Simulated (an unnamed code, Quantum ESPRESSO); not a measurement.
# Complex bands of KTaO3, cubic perovskite type, lattice constant set to 3.969 Å, part 2 of 4

Wanted: the complex band structure of KTaO3, cubic perovskite type, lattice constant set to 3.969 Å, as for a tunnel barrier.

Quantum ESPRESSO 7.5; plane-wave DFT, LDA, JTH PAW pseudopotentials; cross-check by the unnamed code with PAW datasets.

So far. Step 2 (SCF with pw.x): The run needed 12 iterations to bring the estimated error under 1e-09 Ry.

### 3. Complex bands with pwcond.x

Level of this step: complex band structure by pwcond; plane-wave DFT, LDA, JTH PAW pseudopotentials (Quantum ESPRESSO).

ikind = 0 solves one period of the crystal for all kz, real and complex, at each energy and k across. ewind and epsproj trim the two-dimensional plane-wave basis; nz1 sets the subslabs.

The input, cbs.in:

```
&inputcond
  outdir = './out'
  prefixl = 'scf'
  band_file = 'cbs'
  ikind = 0
  ewind = 4.0
  epsproj = 1e-05
  nz1 = 7
  energy0 = 4.93
  denergy = -0.17
/
4
  0.00000000 0.00000000 1.00000000
  0.50000000 0.00000000 1.00000000
  0.50000000 0.50000000 1.00000000
  0.25000000 0.00000000 1.00000000
42
```

Launch:

```console
OMP_NUM_THREADS=1 mpirun -n 2 pwcond.x -in cbs.in > cbs.out
```

The program printed:

```text
[banner, memory and clock lines left out]
Program PWCOND v.7.5 starts

          URL

     ./out/scf.save/
     file K.LDA_PW-JTH.UPF: wavefunction(s)  3S 4S 3P 4P 0D renormalized
     file O.LDA_PW-JTH.UPF: wavefunction(s)  0S 2P 0P renormalized
     file Ta.LDA_PW-JTH.UPF: wavefunction(s)  5S 6S 5P 6P 5D 0D renormalized

     IMPORTANT: XC functional enforced from input :
     Exchange-correlation= PW
                           (   1   4   0   0   0   0   0)
     Any further DFT definition will be discarded
     Please, verify this is what you really want

     Check: negative core charge=   -0.000004
     Reading collected, re-writing distributed wavefunctions

===== INPUT FILE containing the left lead =====

     GEOMETRY:

     lattice parameter (alat)  =       7.5003  a.u.
     the volume                =     421.9295 (a.u.)^3
     the cross section         =      56.2548 (a.u.)^2
     l of the unit cell        =       1.0000 (alat)
     number of atoms/cell      =            5
     number of atomic types    =            3

     crystal axes: (cart. coord. in units of alat)
               a(1) = (  1.0000  0.0000  0.0000 )
               a(2) = (  0.0000  1.0000  0.0000 )
               a(3) = (  0.0000  0.0000  1.0000 )

   Cartesian axes

     site n.     atom                  positions (alat units)
          1        K      tau(  1)=(  0.0000  0.0000  1.0000  )
          2        O      tau(  2)=(  0.5000  0.5000  1.0000  )
          3        Ta     tau(  3)=(  0.5000  0.5000  0.5000  )
          4        O      tau(  4)=(  0.5000  0.0000  0.5000  )
          5        O      tau(  5)=(  0.0000  0.5000  0.5000  )

     nr1s                      =           36
     nr2s                      =           36
     nr3s                      =           36
     nr1sx                     =           36
     nr2sx                     =           36
     nr3sx                     =           36
     nr1                       =           45
     nr2                       =           45
     nr3                       =           45
     nr1x                      =           45
     nr2x                      =           45
     nr3x                      =           45

 _______________________________
  Radii of nonlocal spheres:

     type       ibeta     ang. mom.          radius (alat units)
       K          1         0                    0.2838
       K          2         0                    0.2838
       K          3         1                    0.2838
       K          4         1                    0.2838
       K          5         2                    0.2838
       O          1         0                    0.1884
       O          2         0                    0.1884
       O          3         1                    0.1884
       O          4         1                    0.1884
       Ta         1         0                    0.3189
       Ta         2         0                    0.3189
       Ta         3         1                    0.3189
       Ta         4         1                    0.3189
       Ta         5         2                    0.3189
       Ta         6         2                    0.3189
----- General information -----

----- Complex band structure calculation -----

     nrx                       =           36
     nry                       =           36
     nz1                       =            7

     energy0               =         4.9E+00
     denergy               =        -1.7E-01
     nenergy               =         42
     ecut2d                =         4.5E+01
     ewind                 =         4.0E+00
     epsproj               =         1.0E-05

     number of k_|| points=    4
                       cryst. coord.
        k(    1) = (   0.0000000   0.0000000), wk =   0.2500000
        k(    2) = (   0.5000000   0.0000000), wk =   0.2500000
        k(    3) = (   0.5000000   0.5000000), wk =   0.2500000
        k(    4) = (   0.2500000   0.0000000), wk =   0.2500000
----- Information about left lead -----

     nocros                   =           21
     noins                    =           34
     norb                     =           76
     norbf                    =           76
     nrz                      =           36

      iorb      type   ibeta   ang. mom.   m       position (alat)
        1        1       1        0        1   taunew(   1)=(  0.0000  0.0000  0.0000)
        2        1       2        0        1   taunew(   2)=(  0.0000  0.0000  0.0000)
        3        1       3        1        1   taunew(   3)=(  0.0000  0.0000  0.0000)
        4        1       3        1        2   taunew(   4)=(  0.0000  0.0000  0.0000)
        5        1       3        1        3   taunew(   5)=(  0.0000  0.0000  0.0000)
        6        1       4        1        1   taunew(   6)=(  0.0000  0.0000  0.0000)
        7        1       4        1        2   taunew(   7)=(  0.0000  0.0000  0.0000)
        8        1       4        1        3   taunew(   8)=(  0.0000  0.0000  0.0000)
        9        1       5        2        1   taunew(   9)=(  0.0000  0.0000  0.0000)
       10        1       5        2        2   taunew(  10)=(  0.0000  0.0000  0.0000)
       11        1       5        2        3   taunew(  11)=(  0.0000  0.0000  0.0000)
       12        1       5        2        4   taunew(  12)=(  0.0000  0.0000  0.0000)
       13        1       5        2        5   taunew(  13)=(  0.0000  0.0000  0.0000)
       14        2       1        0        1   taunew(  14)=(  0.5000  0.5000  0.0000)
       15        2       2        0        1   taunew(  15)=(  0.5000  0.5000  0.0000)
       16        2       3        1        1   taunew(  16)=(  0.5000  0.5000  0.0000)
       17        2       3        1        2   taunew(  17)=(  0.5000  0.5000  0.0000)
       18        2       3        1        3   taunew(  18)=(  0.5000  0.5000  0.0000)
       19        2       4        1        1   taunew(  19)=(  0.5000  0.5000  0.0000)
       20        2       4        1        2   taunew(  20)=(  0.5000  0.5000  0.0000)
       21        2       4        1        3   taunew(  21)=(  0.5000  0.5000  0.0000)
       22        3       1        0        1   taunew(  22)=(  0.5000  0.5000  0.5000)
       23        3       2        0        1   taunew(  23)=(  0.5000  0.5000  0.5000)
       24        3       3        1        1   taunew(  24)=(  0.5000  0.5000  0.5000)
       25        3       3        1        2   taunew(  25)=(  0.5000  0.5000  0.5000)
       26        3       3        1        3   taunew(  26)=(  0.5000  0.5000  0.5000)
       27        3       4        1        1   taunew(  27)=(  0.5000  0.5000  0.5000)
[...]
50        2       3        1        1   taunew(  50)=(  0.0000  0.5000  0.5000)
       51        2       3        1        2   taunew(  51)=(  0.0000  0.5000  0.5000)
       52        2       3        1        3   taunew(  52)=(  0.0000  0.5000  0.5000)
       53        2       4        1        1   taunew(  53)=(  0.0000  0.5000  0.5000)
       54        2       4        1        2   taunew(  54)=(  0.0000  0.5000  0.5000)
       55        2       4        1        3   taunew(  55)=(  0.0000  0.5000  0.5000)
       56        1       1        0        1   taunew(  56)=(  0.0000  0.0000  1.0000)
       57        1       2        0        1   taunew(  57)=(  0.0000  0.0000  1.0000)
       58        1       3        1        1   taunew(  58)=(  0.0000  0.0000  1.0000)
       59        1       3        1        2   taunew(  59)=(  0.0000  0.0000  1.0000)
       60        1       3        1        3   taunew(  60)=(  0.0000  0.0000  1.0000)
       61        1       4        1        1   taunew(  61)=(  0.0000  0.0000  1.0000)
       62        1       4        1        2   taunew(  62)=(  0.0000  0.0000  1.0000)
       63        1       4        1        3   taunew(  63)=(  0.0000  0.0000  1.0000)
       64        1       5        2        1   taunew(  64)=(  0.0000  0.0000  1.0000)
       65        1       5        2        2   taunew(  65)=(  0.0000  0.0000  1.0000)
       66        1       5        2        3   taunew(  66)=(  0.0000  0.0000  1.0000)
       67        1       5        2        4   taunew(  67)=(  0.0000  0.0000  1.0000)
       68        1       5        2        5   taunew(  68)=(  0.0000  0.0000  1.0000)
       69        2       1        0        1   taunew(  69)=(  0.5000  0.5000  1.0000)
       70        2       2        0        1   taunew(  70)=(  0.5000  0.5000  1.0000)
       71        2       3        1        1   taunew(  71)=(  0.5000  0.5000  1.0000)
       72        2       3        1        2   taunew(  72)=(  0.5000  0.5000  1.0000)
       73        2       3        1        3   taunew(  73)=(  0.5000  0.5000  1.0000)
       74        2       4        1        1   taunew(  74)=(  0.5000  0.5000  1.0000)
       75        2       4        1        2   taunew(  75)=(  0.5000  0.5000  1.0000)
       76        2       4        1        3   taunew(  76)=(  0.5000  0.5000  1.0000)
    k slab    z(k)  z(k+1)     crossing(iorb=1,norb)
    1   0.0000 0.0278 0.0278   1111111111111111111110000000000000000000000000000000000000000000000000000000
    2   0.0278 0.0556 0.0278   1111111111111111111110000000000000000000000000000000000000000000000000000000
    3   0.0556 0.0833 0.0278   1111111111111111111110000000000000000000000000000000000000000000000000000000
    4   0.0833 0.1111 0.0278   1111111111111111111110000000000000000000000000000000000000000000000000000000
    5   0.1111 0.1389 0.0278   1111111111111111111110000000000000000000000000000000000000000000000000000000
    6   0.1389 0.1667 0.0278   1111111111111111111110000000000000000000000000000000000000000000000000000000
    7   0.1667 0.1944 0.0278   1111111111111111111111111111111111111110000000000000000000000000000000000000
    8   0.1944 0.2222 0.0278   1111111111111000000001111111111111111110000000000000000000000000000000000000
    9   0.2222 0.2500 0.0278   1111111111111000000001111111111111111110000000000000000000000000000000000000
   10   0.2500 0.2778 0.0278   1111111111111000000001111111111111111110000000000000000000000000000000000000
   11   0.2778 0.3056 0.0278   1111111111111000000001111111111111111110000000000000000000000000000000000000
   12   0.3056 0.3333 0.0278   0000000000000000000001111111111111111111111111111111111000000000000000000000
   13   0.3333 0.3611 0.0278   0000000000000000000001111111111111111111111111111111111000000000000000000000
   14   0.3611 0.3889 0.0278   0000000000000000000001111111111111111111111111111111111000000000000000000000
   15   0.3889 0.4167 0.0278   0000000000000000000001111111111111111111111111111111111000000000000000000000
   16   0.4167 0.4444 0.0278   0000000000000000000001111111111111111111111111111111111000000000000000000000
   17   0.4444 0.4722 0.0278   0000000000000000000001111111111111111111111111111111111000000000000000000000
   18   0.4722 0.5000 0.0278   0000000000000000000001111111111111111111111111111111111000000000000000000000
   19   0.5000 0.5278 0.0278   0000000000000000000001111111111111111111111111111111111000000000000000000000
   20   0.5278 0.5556 0.0278   0000000000000000000001111111111111111111111111111111111000000000000000000000
   21   0.5556 0.5833 0.0278   0000000000000000000001111111111111111111111111111111111000000000000000000000
   22   0.5833 0.6111 0.0278   0000000000000000000001111111111111111111111111111111111000000000000000000000
   23   0.6111 0.6389 0.0278   0000000000000000000001111111111111111111111111111111111000000000000000000000
   24   0.6389 0.6667 0.0278   0000000000000000000001111111111111111111111111111111111000000000000000000000
   25   0.6667 0.6944 0.0278   0000000000000000000001111111111111111111111111111111111000000000000000000000
   26   0.6944 0.7222 0.0278   0000000000000000000001111111111111111110000000000000000111111111111100000000
   27   0.7222 0.7500 0.0278   0000000000000000000001111111111111111110000000000000000111111111111100000000
   28   0.7500 0.7778 0.0278   0000000000000000000001111111111111111110000000000000000111111111111100000000
   29   0.7778 0.8056 0.0278   0000000000000000000001111111111111111110000000000000000111111111111100000000
   30   0.8056 0.8333 0.0278   0000000000000000000001111111111111111110000000000000000111111111111111111111
   31   0.8333 0.8611 0.0278   0000000000000000000000000000000000000000000000000000000111111111111111111111
   32   0.8611 0.8889 0.0278   0000000000000000000000000000000000000000000000000000000111111111111111111111
   33   0.8889 0.9167 0.0278   0000000000000000000000000000000000000000000000000000000111111111111111111111
   34   0.9167 0.9444 0.0278   0000000000000000000000000000000000000000000000000000000111111111111111111111
   35   0.9444 0.9722 0.0278   0000000000000000000000000000000000000000000000000000000111111111111111111111
   36   0.9722 1.0000 0.0278   0000000000000000000000000000000000000000000000000000000111111111111111111111
 ngper, shell number =          197          30
 ngper, n2d =          197         125
---  E-Ef =    4.9300000  k =    0.0000000   0.0000000
---  ie =          1  ik =          1
 Nchannels of the left tip =            2
 Right moving states:
   k1(2pi/a)   k2(2pi/a)   E-Ef (eV)
   0.4387321   0.0000000   4.9300000
   0.4387321   0.0000000   4.9300000
 Left moving states:
   k1(2pi/a)   k2(2pi/a)   E-Ef (eV)
  -0.4387321  -0.0000000   4.9300000
  -0.4387321  -0.0000000   4.9300000

---  E-Ef =    4.7600000  k =    0.0000000   0.0000000
---  ie =          2  ik =          1
 Nchannels of the left tip =            2
 Right moving states:
   k1(2pi/a)   k2(2pi/a)   E-Ef (eV)
   0.3998637  -0.0000000   4.7600000
   0.3998637  -0.0000000   4.7600000
 Left moving states:
   k1(2pi/a)   k2(2pi/a)   E-Ef (eV)
  -0.3998637  -0.0000000   4.7600000
  -0.3998637  -0.0000000   4.7600000
[... further energies and points left out ...]
---  E-Ef =   -1.8700000  k =    0.2500000   0.0000000
---  ie =         41  ik =          4
 Nchannels of the left tip =            2
 Right moving states:
   k1(2pi/a)   k2(2pi/a)   E-Ef (eV)
  -0.0092088   0.0000000  -1.8700000
  -0.0479177   0.0000000  -1.8700000
 Left moving states:
   k1(2pi/a)   k2(2pi/a)   E-Ef (eV)
   0.0092088   0.0000000  -1.8700000
   0.0479177   0.0000000  -1.8700000

---  E-Ef =   -2.0400000  k =    0.2500000   0.0000000
---  ie =         42  ik =          4
 Nchannels of the left tip =            2
 Right moving states:
   k1(2pi/a)   k2(2pi/a)   E-Ef (eV)
  -0.0566764   0.0000000  -2.0400000
  -0.1699691   0.0000000  -2.0400000
 Left moving states:
   k1(2pi/a)   k2(2pi/a)   E-Ef (eV)
   0.0566764   0.0000000  -2.0400000
   0.1699691   0.0000000  -2.0400000

Note: The following floating-point exceptions are signalling: IEEE_UNDERFLOW_FLAG IEEE_DENORMAL
Note: The following floating-point exceptions are signalling: IEEE_UNDERFLOW_FLAG IEEE_DENORMAL
```

Read from the output:

```
peak of the smallest κ at the zone centre : 0.236 Å⁻¹
energy of the peak at the zone centre     : 0.68 eV
peak of the smallest κ at (1/2, 0)        : 0.256 Å⁻¹
peak of the smallest κ at (1/4, 0)        : 0.248 Å⁻¹
```

K across = (0, 0) in the cell's reciprocal vectors; values within 0.0025 1/Å of each other count once, columns are sorted by size at each energy, a dash where no further value was kept. Table of Im kz of the slowest decaying states by energy, zero at the highest filled level of the SCF mesh:

```tsv
energy (eV)	decay 1 (Å⁻¹)	decay 2 (Å⁻¹)	decay 3 (Å⁻¹)
-2.04	0.216	0.454	0.703
-1.87	0.263	0.367	0.859
-1.53	0.345	1.07	1.08
-1.36	0.38	1.06	1.06
-1.02	0.113	0.188	0.439
-0.85	0.219	0.313	0.464
-0.68	0.386	0.398	0.485
-0.34	0.131	0.19	0.477
-0.17	0.161	0.213	0.508
0.00	0.183	0.226	0.534
0.17	0.2	0.234	0.555
0.34	0.215	0.238	0.565
0.68	0.236	0.579	0.6
0.85	0.23	0.247	0.584
1.02	0.222	0.255	0.588
1.36	0.194	0.268	0.593
1.53	0.174	0.273	0.594
1.87	0.11	0.282	0.483
2.04	0.037	0.174	0.285
2.21	0.287	0.591	0.648
2.55	0.291	0.538	0.585
2.72	0.291	0.581	0.615
3.06	0.292	0.569	0.642
3.23	0.291	0.563	0.638
3.57	0.288	0.547	0.63
3.74	0.286	0.538	0.624
3.91	0.283	0.528	0.618
4.25	0.276	0.504	0.604
4.42	0.271	0.491	0.596
4.76	0.26	0.461	0.577
4.93	0.253	0.444	0.567
```

K across = (0, 0) in the cell's reciprocal vectors. Table of Re kz of states that move upwards by energy, zero at the highest filled level of the SCF mesh:

```tsv
energy (eV)	channel 1 (Å⁻¹)	channel 2 (Å⁻¹)	channel 3 (Å⁻¹)	channel 4 (Å⁻¹)
-2.04	-0.552	-0.477	-0.477	-
-1.70	-0.385	-0.333	-0.333	-
-1.36	-0.396	-0.273	-0.200	-0.200
-1.02	-0.178	-	-	-
-0.68	-0.143	-0.143	-0.0579	-
-0.34	-	-	-	-
0.00	-	-	-	-
0.34	-	-	-	-
0.68	-	-	-	-
1.02	-	-	-	-
1.36	-	-	-	-
1.87	-	-	-	-
2.21	0.102	0.102	0.624	-
2.55	0.193	0.193	-	-
2.89	0.263	0.263	-	-
3.23	0.325	0.325	-	-
3.57	0.386	0.386	-	-
3.91	0.447	0.447	-	-
4.25	0.512	0.512	-	-
4.59	0.587	0.587	-	-
4.93	0.695	0.695	-	-
```

K across = (1/2, 0) in the cell's reciprocal vectors; values within 0.0025 1/Å of each other count once, columns are sorted by size at each energy, a dash where no further value was kept. The Im kz of the slowest decaying states by energy, zero at the highest filled level of the SCF mesh:

```tsv
energy (eV)	decay 1 (Å⁻¹)	decay 2 (Å⁻¹)	decay 3 (Å⁻¹)
-2.04	0.257	0.343	0.544
-1.87	0.225	0.388	0.6
-1.70	0.112	0.277	0.354
-1.53	0.26	0.672	1.05
-1.36	0.235	0.5	0.7
-1.02	0.461	0.744	0.77
-0.85	0.033	0.526	0.763
-0.68	0.116	0.144	0.577
-0.51	0.153	0.188	0.62
-0.34	0.179	0.216	0.657
-0.17	0.199	0.234	0.689
0.00	0.121	0.216	0.246
0.17	0.229	0.254	0.281
0.34	0.241	0.258	0.406
0.68	0.256	0.26	0.581
0.85	0.251	0.268	0.591
1.02	0.244	0.275	0.599
1.19	0.233	0.281	0.604
1.36	0.22	0.286	0.608
1.53	0.203	0.29	0.61
1.70	0.181	0.294	0.611
1.87	0.153	0.298	0.611
2.04	0.114	0.3	0.609
2.21	0.037	0.303	0.607
2.55	0.306	0.599	0.886
2.72	0.307	0.593	0.885
2.89	0.307	0.586	0.884
3.06	0.307	0.579	0.883
3.23	0.306	0.57	0.881
3.40	0.305	0.56	0.878
3.57	0.304	0.549	0.876
3.74	0.302	0.536	0.873
3.91	0.3	0.522	0.869
4.25	0.294	0.486	0.861
4.42	0.29	0.464	0.857
4.59	0.285	0.438	0.852
4.76	0.28	0.376	0.432
4.93	0.199	0.274	0.508
```

K across = (1/2, 1/2) in the cell's reciprocal vectors; values within 0.0025 1/Å of each other count once, columns are sorted by size at each energy, a dash where no further value was kept. The Im kz of the slowest decaying states by energy, zero at the highest filled level of the SCF mesh:

```tsv
energy (eV)	decay 1 (Å⁻¹)	decay 2 (Å⁻¹)	decay 3 (Å⁻¹)
-2.04	0.185	0.649	1.24
-1.87	0.168	0.667	1.24
-1.70	0.136	0.683	1.24
-1.53	0.074	0.698	1.24
-1.36	0.117	0.712	1.24
-1.02	0.169	0.736	1.21
-0.85	0.188	0.747	1.15
-0.68	0.204	0.757	1.08
-0.51	0.219	0.767	0.999
-0.34	0.231	0.775	0.881
-0.17	0.243	0.677	0.783
0.00	0.03	0.085	0.252
0.17	0.209	0.262	0.722
0.34	0.27	0.293	0.804
0.68	0.284	0.41	0.814
0.85	0.29	0.458	0.819
1.02	0.295	0.502	0.823
1.19	0.3	0.542	0.827
1.36	0.304	0.581	0.83
1.53	0.308	0.617	0.833
1.70	0.311	0.653	0.835
1.87	0.314	0.686	0.837
2.04	0.316	0.718	0.838
2.21	0.318	0.747	0.839
2.55	0.321	0.797	0.839
2.72	0.322	0.817	0.839
2.89	0.322	0.833	0.838
3.06	0.322	0.837	0.847
3.23	0.322	0.836	0.852
3.40	0.321	0.76	0.834
3.57	0.32	0.688	0.831
3.74	0.318	0.63	0.828
3.91	0.316	0.578	0.825
4.25	0.311	0.475	0.817
4.42	0.308	0.42	0.813
4.59	0.305	0.36	0.808
4.76	0.29	0.301	0.803
4.93	0.197	0.296	0.797
```

K across = (1/4, 0) in the cell's reciprocal vectors; values within 0.0025 1/Å of each other count once, columns are sorted by size at each energy, a dash where no further value was kept. Table of Im kz of the slowest decaying states by energy, zero at the highest filled level of the SCF mesh:

```tsv
energy (eV)	decay 1 (Å⁻¹)	decay 2 (Å⁻¹)	decay 3 (Å⁻¹)
-2.04	0.173	0.522	0.722
-1.87	0.199	0.414	0.788
-1.53	0.091	0.14	0.275
-1.36	0.017	0.234	0.548
-1.02	0.505	0.619	0.67
-0.85	0.558	0.566	0.707
-0.68	0.096	0.118	0.463
-0.34	0.171	0.204	0.368
-0.17	0.193	0.224	0.412
0.00	0.21	0.237	0.441
0.17	0.225	0.245	0.461
0.34	0.237	0.249	0.477
0.68	0.247	0.257	0.497
0.85	0.242	0.265	0.503
1.02	0.234	0.273	0.507
1.36	0.208	0.285	0.509
1.53	0.189	0.29	0.508
1.87	0.133	0.298	0.501
2.04	0.084	0.302	0.496
2.21	0.305	0.488	0.837
2.55	0.312	0.468	0.839
2.72	0.318	0.454	0.839
3.06	0.319	0.523	0.838
3.23	0.286	0.544	0.773
3.57	0.106	0.284	0.335
3.74	0.132	0.287	0.574
3.91	0.287	0.501	0.578
4.25	0.283	0.581	0.7
4.42	0.28	0.58	0.751
4.76	0.271	0.574	0.758
4.93	0.265	0.568	0.744
```

(Continued in part 3 of 4.)

[Logs are printed without paths, hosts, clocks, repeated set-up lines and the standing remarks that a program may print on its own settings, such as how far it seeks lower states.]

[Hosts, paths, dates, database ids (printed as entryN), source tags and the programs' standing remarks are cut or masked in the printed files.]

[Maps of the electrostatic potential energy from the unnamed code leave out the sawtooth potential of an applied field or a dipole correction, so their vacuum need not be flat; planar profiles and work functions include it.]
